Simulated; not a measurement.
# Resistivity from frozen vibrations: Pd(111) with 4 thermally displaced layers, 2x2

Wanted: the phonon-limited resistivity of Pd at 80 K by the Landauer route. The measured value for the pure metal at this temperature is 1.75 µΩ cm (CRC Handbook of Chemistry and Physics, 84th ed., 2003, Electrical Resistivity of Pure Metals).

Program: an electronic-structure code. Level of theory: plane-wave DFT, PBE, PAW files; ballistic transport by layer matching (Landauer), zero bias; PAW set soft_1. Results are calculated unless marked as measured.

## (1) The starting structure

The cell holds 40 atoms: 40 Pd. Cell: a = 5.501 Å, b = 5.501 Å, c = 22.514 Å, α = 93.5°, β = 86.5°, γ = 120.0°. It derives from Pd. Regions: lead, 24 atoms (24 Pd); scattering region, 16 atoms (16 Pd). The structure is stacked along c, and the current runs across the ab planes.

## (2) With 4 displaced layers

Each atom of 4 layers is moved at random, by amounts drawn from a normal law 0.0434 Å wide in each direction from the Debye model (274 K) at 80 K. The layers about the cell's end stay perfect and serve as the lead. Disorder leaves little or no symmetry, which makes such runs dear. Energies from -0.05 to 0.05 eV in steps of 0.05 eV are too few for the program's thermal sum, so it prints no conductance; for a metal the transmission near the Fermi level serves, at a fraction of the cost.

Input file input.yaml:

```yaml
crystal:
  lattice:
    - [5.5010079149, 0.0, 0.0]
    - [-2.7505039575, 4.7640126007, 0.0]
    - [1.3752519787, -0.7940021001, 22.4577707709]
  atoms:
    - { symbol: Pd, position: [0.9916666667, 0.0083333333, 0.05] }
    - { symbol: Pd, position: [0.9916666667, 0.5083333333, 0.05] }
    - { symbol: Pd, position: [0.4916666667, 0.0083333333, 0.05] }
    - { symbol: Pd, position: [0.4916666667, 0.5083333333, 0.05] }
    - { symbol: Pd, position: [0.1416666667, 0.3583333333, 0.15] }
    - { symbol: Pd, position: [0.1416666667, 0.8583333333, 0.15] }
    - { symbol: Pd, position: [0.6416666667, 0.3583333333, 0.15] }
    - { symbol: Pd, position: [0.6416666667, 0.8583333333, 0.15] }
    - { symbol: Pd, position: [0.2916666667, 0.2083333333, 0.25] }
    - { symbol: Pd, position: [0.2916666667, 0.7083333333, 0.25] }
    - { symbol: Pd, position: [0.7916666667, 0.2083333333, 0.25] }
    - { symbol: Pd, position: [0.7916666667, 0.7083333333, 0.25] }
    - { symbol: Pd, position: [0.941850691, 0.0573356614, 0.3512382129] }
    - { symbol: Pd, position: [0.9399370238, 0.5535676122, 0.350699119] }
    - { symbol: Pd, position: [0.4565021492, 0.0667385243, 0.3486393766] }
    - { symbol: Pd, position: [0.4288247779, 0.5526659519, 0.3500799009] }
    - { symbol: Pd, position: [0.0727191535, 0.4059377243, 0.4475911173] }
    - { symbol: Pd, position: [0.0835083947, 0.9032708802, 0.4493884555] }
    - { symbol: Pd, position: [0.5997080466, 0.4177936738, 0.4497514871] }
    - { symbol: Pd, position: [0.5993077785, 0.9023838326, 0.4506796204] }
    - { symbol: Pd, position: [0.2494659474, 0.2589506037, 0.5485624956] }
    - { symbol: Pd, position: [0.2322344292, 0.7542324471, 0.550425732] }
    - { symbol: Pd, position: [0.732795616, 0.25637554, 0.5496921495] }
    - { symbol: Pd, position: [0.7467993852, 0.7604043116, 0.5506870886] }
    - { symbol: Pd, position: [0.8856625731, 0.1074046254, 0.6515157624] }
    - { symbol: Pd, position: [0.8972290324, 0.5973457014, 0.652927067] }
    - { symbol: Pd, position: [0.4057652563, 0.1155396424, 0.6505113067] }
    - { symbol: Pd, position: [0.3952015457, 0.6222538135, 0.6537900239] }
    - { symbol: Pd, position: [0.0416666667, 0.4583333333, 0.75] }
    - { symbol: Pd, position: [0.0416666667, 0.9583333333, 0.75] }
    - { symbol: Pd, position: [0.5416666667, 0.4583333333, 0.75] }
    - { symbol: Pd, position: [0.5416666667, 0.9583333333, 0.75] }
    - { symbol: Pd, position: [0.1916666667, 0.3083333333, 0.85] }
    - { symbol: Pd, position: [0.1916666667, 0.8083333333, 0.85] }
    - { symbol: Pd, position: [0.6916666667, 0.3083333333, 0.85] }
    - { symbol: Pd, position: [0.6916666667, 0.8083333333, 0.85] }
    - { symbol: Pd, position: [0.8416666667, 0.1583333333, 0.95] }
    - { symbol: Pd, position: [0.8416666667, 0.6583333333, 0.95] }
    - { symbol: Pd, position: [0.3416666667, 0.1583333333, 0.95] }
    - { symbol: Pd, position: [0.3416666667, 0.6583333333, 0.95] }
kpoints:
  mp_grid: { grid: [5, 5, 1] }
hamiltonian:
  xc: pbe
  pseudopotentials: { kind: paw, paw: { folder: soft_1 } }
scf:
  occupations: { method: fermi_dirac, width: 0.1 }
output:
  transmission:
    leads: [[0, 4]]
    kmesh: [10, 10]
    e_range: [-0.05, 0.05]
    de: 0.05
  write_potential: true
  write_density: true
  volumetric_format: npy
  elf: true
```

Command:

```
$ dft run input.yaml --threads 4 --pin off --max-ram 15360MiB --backend cpu --events-out ev --progress --plain --runs-dir out
```

Numbers of over 12 decimals in the logs are rounded to 6 here.

The program printed:

```text
Engine: dft, x86_64-unknown-linux-gnu
Pseudopotentials: kind: paw
Pseudopotential: Pd, paw, valence charge 18, recommended cutoff 420 eV (normal), soft_1/Pd.paw
Functional definition: PBE
  parameter kappa = 0.804
  parameter beta = 0.066725
  exchange = pbe_x(kappa = kappa, mu = beta*pi^2/3)
  correlation = pbe_c(beta = beta)
Crystal: 40 atoms, lattice volume = 588.548 Å³
Basis set: ecut = 420 eV, 11489 PW (Γ)
Bands: 432, of which v1, the nominal top of the filled ones, is band 360 counted from 1 (359 counted from 0)
Symmetry: 1 space group operations
Space group: P1 (ITA 1), of the structure as read, at distance tolerance 8.4e-5 Å
k-points: 13 of 25 (time reversal used)
Non-local potential: Pd, projectors of the file, l = 0: 2, l = 1: 2, l = 2: 2, l = 3: 1
PAW form: soft (Blöchl's): semilocal exchange-correlation on the pseudo side does not see the compensation charge
PAW one-centre angular grid: Pd, 590 points (default); XC on 64 Gauss nodes
Initial density: superposition of atomic densities (chi_scale 0.1, normalization cell)
Initial wavefunctions: pseudopotential atomic-orbital guess
Functional: x = pbe(κ = 0.804, μ = 0.219515), c = pbe(β = 0.066725)
SCF iter   1: F=—  HF=-278952.683276 eV  |F-HF|=—  |Δ(HF+E_count)|=         —  Δρ=1.52e-1  dr2=1.38e2  ethr=3.10e-3  ⟨swp⟩=5.0  Hψ=18262  notcnv=0  defer=48
preconditioner: auto → Kerker (q_TF=auto, 2.822 Å⁻¹)  [metal: Δε(μ)=0.007 eV  Ē_g=8.296 eV  σ=0.100 eV  W_gap=0.02  n_scr=240 (ndim 8)  ℏωp=30.6 eV  f_vac=0.000  D(μ)=76.00/eV (n_scr^D=1132)]
SCF iter   2: F=—  HF=-278924.347435 eV  |F-HF|=—  |Δ(HF+E_count)|=    2.83e1  Δρ=7.19e-2  dr2=3.07e1  ethr=3.10e-3  ⟨swp⟩=2.3  Hψ=9610  notcnv=0  defer=515
SCF iter   3: F=—  HF=-278916.753509 eV  |F-HF|=—  |Δ(HF+E_count)|=    7.59e0  Δρ=1.39e-2  dr2=8.69e-1  ethr=3.10e-3  ⟨swp⟩=2.0  Hψ=9273  notcnv=0  defer=537
SCF iter   4: F=—  HF=-278916.797123 eV  |F-HF|=—  |Δ(HF+E_count)|=   4.36e-2  Δρ=2.69e-3  dr2=2.76e-2  ethr=1.21e-4  ⟨swp⟩=2.1  Hψ=6931  notcnv=0  defer=537
SCF iter   5: F=—  HF=-278916.809215 eV  |F-HF|=—  |Δ(HF+E_count)|=   1.21e-2  Δρ=5.28e-4  dr2=1.63e-3  ethr=3.83e-6  ⟨swp⟩=2.5  Hψ=7311  notcnv=0  defer=537
SCF iter   6: F=—  HF=-278916.809521 eV  |F-HF|=—  |Δ(HF+E_count)|=   3.06e-4  Δρ=1.33e-4  dr2=1.07e-4  ethr=2.26e-7  ⟨swp⟩=2.5  Hψ=7356  notcnv=0  defer=537
SCF iter   7: F=—  HF=-278916.809533 eV  |F-HF|=—  |Δ(HF+E_count)|=   1.20e-5  Δρ=3.71e-5  dr2=1.30e-5  ethr=1.49e-8  ⟨swp⟩=1.8  Hψ=8698  notcnv=0  defer=537
SCF iter   8: F=—  HF=-278916.810146 eV  |F-HF|=—  |Δ(HF+E_count)|=   6.13e-4  Δρ=9.00e-6  dr2=1.54e-6  ethr=1.81e-9  ⟨swp⟩=1.0  Hψ=5457  notcnv=0  defer=537
SCF iter   9: F=—  HF=-278916.810146 eV  |F-HF|=—  |Δ(HF+E_count)|=   3.59e-8  Δρ=3.35e-6  dr2=2.06e-7  ethr=2.14e-10  ⟨swp⟩=1.0  Hψ=5118  notcnv=0  defer=537
SCF iter  10: F=-278916.810146 eV  HF=-278916.810146 eV  |F-HF|=2.83e-8  |Δ(HF+E_count)|=   1.14e-8  Δρ=1.01e-6  dr2=3.09e-8  ethr=1.39e-11  ⟨swp⟩=8.2  Hψ=17365  notcnv=0
SCF 1 converged in 10 iterations: F = -278916.810146 eV  dr2 = 3.09e-8
  greatest PAW one-centre occupation: 0.999 electrons in one spin orbital (limit 2), on the Pd atom at site 31 (counted from 0), in its partial waves of l = 0
transmission: 182 of 1820 steps passed
transmission: 364 of 1820 steps passed
[...]
transmission: 1820 of 1820 steps passed
SCF converged after 10 iterations
Free energy (F): -278916.810146 eV
Harris-Foulkes:  -278916.810146 eV  (|F-HF|=2.83e-8)
Internal energy: -278914.416099 eV  (E = F + TS)
E sigma→0 (E₀):  -278915.613123 eV
Entropy (-TS):   -2.394048 eV (-59.851 meV/atom)
Fermi energy:    19.739679 eV
--- Per-component energies (eV) ---
  E_band       = -5546.433840
  E_kinetic    = 17957.600398
  E_local      = -73347.900681  (includes V_loc(G=0)·N_el)
  E_nonlocal   = 14825.179965
  E_hartree    = 29549.094485
  E_xc         = -5549.817156
  E_vxc        = -7019.880739  (∫ρ·V_xc dr)
  E_paw        = -152431.432381  (= ΣΔE_a)
  E_vpaw       = -17059.636224  (= ΣTr[D̂ρ^β])
  E_aug_tail   = 0.009537  (compensation charges beyond the density's cutoff)
  E_ewald      = -109917.150267
  E_smearing   = -2.394048  (= −TS)
  E_closure    = 0.000000  (closes the sum)
  Σ components = -278916.810146   (vs F -278916.810146, Δ=0.00e0)
--- Band table (eV; the first three rows and the last of 13) ---
  k-point 0: bands = [... 356 lower, 19.8062, 19.8282, 19.8352, 19.8389, 19.8453, 19.8828, 19.8892, 19.9380, ... 68 higher]
  k-point 1: bands = [... 356 lower, 19.6675, 19.6786, 19.6912, 19.7129, 19.7416, 19.7733, 19.8649, 19.8704, ... 68 higher]
  k-point 2: bands = [... 356 lower, 19.6279, 19.6931, 19.7396, 19.7443, 19.7534, 19.7613, 19.7717, 19.8021, ... 68 higher]
  k-point 12: bands = [... 356 lower, 19.5826, 19.6128, 19.6984, 19.7162, 19.7475, 19.7625, 19.7770, 19.7864, ... 68 higher]
--- Transmission ---
  basis      : 235 plane waves across, 35 finite elements along
  points     : 52, standing for a mesh of 10 x 10
  energies   : 3 from -0.050000 to 0.050000 eV about the Fermi level, 0.050000 eV apart; the leads are filled to 0.000000 eV, and channels, transmission and decay are at 0.000000 eV
  crystal 0  : Pd4, at the sites [0, 4], period 2.2458 Å, over 13.47 Å; its Hamiltonian steps by up to 6.3 meV
    offset         : up to 0.0000 Å between an atom of the period and one for which it stands
    channels       : 5.230000e0 a spin
    conductance    : none, the energies end too early or step too widely for 300 K: set another output.transmission.e_range or a lower de, or, where they end at an eighth of basis.ecutwfc, a higher one
  junction   : crystal 0 to crystal 0, 0.70 to 20.91 Å
    transmission   : 4.931541e0 a spin
    conductance    : none, the energies end too early or step too widely for 300 K: set another output.transmission.e_range or a lower de, or, where they end at an eighth of basis.ecutwfc, a higher one
```

It took 3.2 min on 4 threads of Intel Xeon 6975P-C (Granite Rapids), shared host; peak memory 5.6 GiB; 12 min of CPU time.

This step gave:

```
free energy                                    : -278916.8101 eV
energy at zero smearing                        : -278915.6131 eV
Fermi energy                                   : 19.74 eV
cell area                                      : 26.21 Å²
transmission per spin nearest the Fermi level  : 4.932
open channels per spin nearest the Fermi level : 5.23
step of the lead's potential                   : 6.3 meV
```

Per spin. The transmission, zone mean by energy, zero at the Fermi level:

```tsv
energy (eV)	transmission, zone mean
-0.0500	5.72
0.0000	4.93
0.0500	4.30
```

Per spin. Open channels, zone mean, lead against energy, zero at the Fermi level:

```tsv
energy (eV)	open channels, zone mean, lead
-0.0500	6.25
0.0000	5.23
0.0500	4.51
```

Transmission over k1 and k2. At 0.0000 eV from the Fermi level.

Ten even steps from '_' (2.96) to '@' (9.32):
```
..##--::==##::..__..
..==--::----==..____
..::::--..--::::....
::==::..====..::--::
@@**::--==--==--::**
::::--::..====..::==
......::::--..--::::
..____..==----::--==
....__..::##==::--##
@@::....::@@::....::
```
Columns: k1 (b1) from -0.5 to 0.4; rows upwards: k2 (b2) from -0.5 to 0.4.

Open channels over k1 and k2. At 0.0000 eV from the Fermi level.

Ten even steps from '0' (3.0) to '9' (10.0):
```
2742472101
1422224100
1222122211
2421551242
9722555227
2242155124
1112221222
1001422224
2101274247
9211292112
```
Columns: k1 (b1) from -0.5 to 0.4; rows upwards: k2 (b2) from -0.5 to 0.4.

ELF in the ca plane at fractional y = 0.418, with atoms of Pd within 0.2 Å of it. It is the smooth field of the valence electrons, not physical close to the nuclei.

Values, 8 rows by 16 columns, each cell a mean:
```
0.20 0.18 0.25 0.20 0.38 0.30 0.28 0.30 0.21 0.28 0.19 0.25 0.21 0.37 0.32 0.22
0.37 0.20 0.22 0.19 0.35 0.28 0.24 0.24 0.24 0.37 0.21 0.33 0.22 0.21 0.20 0.35
0.36 0.25 0.20 0.17 0.19 0.21 0.35 0.36 0.21 0.24 0.18 0.22 0.20 0.33 0.26 0.31
0.37 0.21 0.20 0.18 0.21 0.21 0.35 0.36 0.21 0.20 0.16 0.19 0.23 0.35 0.34 0.21
0.20 0.18 0.25 0.20 0.38 0.29 0.24 0.26 0.22 0.30 0.18 0.21 0.20 0.37 0.32 0.22
0.37 0.20 0.22 0.20 0.36 0.29 0.21 0.20 0.25 0.37 0.19 0.26 0.20 0.21 0.20 0.35
0.36 0.25 0.20 0.17 0.20 0.21 0.36 0.36 0.20 0.22 0.17 0.20 0.20 0.33 0.26 0.31
0.37 0.21 0.20 0.18 0.22 0.22 0.34 0.35 0.21 0.19 0.16 0.20 0.23 0.35 0.34 0.21
```
Columns run along c (16.0 Å, from fractional 0.14 to 0.86 of the cell), rows up along a (5.5 Å). Atoms in or near the plane, at fractional coordinates: Pd at (0.45, 0.07), Pd at (0.45, 0.60), Pd at (0.75, 0.04), Pd at (0.75, 0.54).

Electrostatic potential energy in the ca plane at fractional y = 0.418, with atoms of Pd within 0.2 Å of it. With pseudopotentials it is smooth inside the atoms' cores, unlike the true potential.

Ten even steps from '0' (-40 eV) to '9' (23 eV), each cell a mean:
```
99999988999755689754589998999999999841037999
99999988899633589988899976789987789985579987
56899988999744689998999865589986689999899974
12589999999977899865689976689987789999999962
00389999999999998521269998899998899986689974
01489999999999998300048999999999999852258987
44799999999999998400159999999999999720027999
88999999999877899743479999999999999730026999
99999988999644689988899976799999999863258998
88999988999633589999999865589998899997789985
34799999999855689988999875689998899999999963
01489999999988899754689987899998899998899963
00379999999999998410269999999999999864469985
22589999999999998300059999999999999730037998
67899999999988898410169999999999999720026999
```
Columns run along c (16.0 Å, from fractional 0.14 to 0.86 of the cell; values clipped at the 3rd and 97th percentile), rows up along a (5.5 Å). Atoms in or near the plane, at fractional coordinates: Pd at (0.45, 0.07), Pd at (0.45, 0.60), Pd at (0.75, 0.04), Pd at (0.75, 0.54).

Valence density in the ca plane at fractional y = 0.418, with atoms of Pd within 0.2 Å of it. It is the smooth field of the valence electrons, not physical close to the nuclei.

Ten steps, logarithmic in the rise over the least value, from '0' (0 e/Å³) to '9' (15 e/Å³), each cell a mean:
```
11100122211355422356531122210012211368874111
21100233212467531123211234421123321135542123
54311122211356521122211245531134431112211246
87521111101234321355421235431124421111111257
99731111000011112588741123210012211134431246
88631111000011112699962111100001111367763124
66421111100111112689852111100001111479974111
22110122111244311367641122110001111379974111
11000233212466521123211234320012211257753112
33100123212467531011101245531123321123321135
76421122111355421122111245531123321011111247
98631111100123212466421123320012211123221247
99731111000011112689741111100011111246642135
77521111000011113799852001000001111378973112
44311111101233212689851111100001111479984111
```
Columns run along c (16.0 Å, from fractional 0.14 to 0.86 of the cell), rows up along a (5.5 Å). Atoms in or near the plane, at fractional coordinates: Pd at (0.45, 0.07), Pd at (0.45, 0.60), Pd at (0.75, 0.04), Pd at (0.75, 0.54).

Over the solved energies the transmission per spin lies between 4.30 and 5.72, out of 5.33 channels of the lead on average (up to 6.25).

(Continued in part 2 of 2.)

[Logs are printed without paths, hosts, clocks, repeated set-up lines and the standing remarks that a program may print on its own settings, such as how far it seeks lower states.]

[Hosts, paths, dates, database ids (printed as entryN), source tags and the programs' standing remarks are cut or masked in the printed files.]
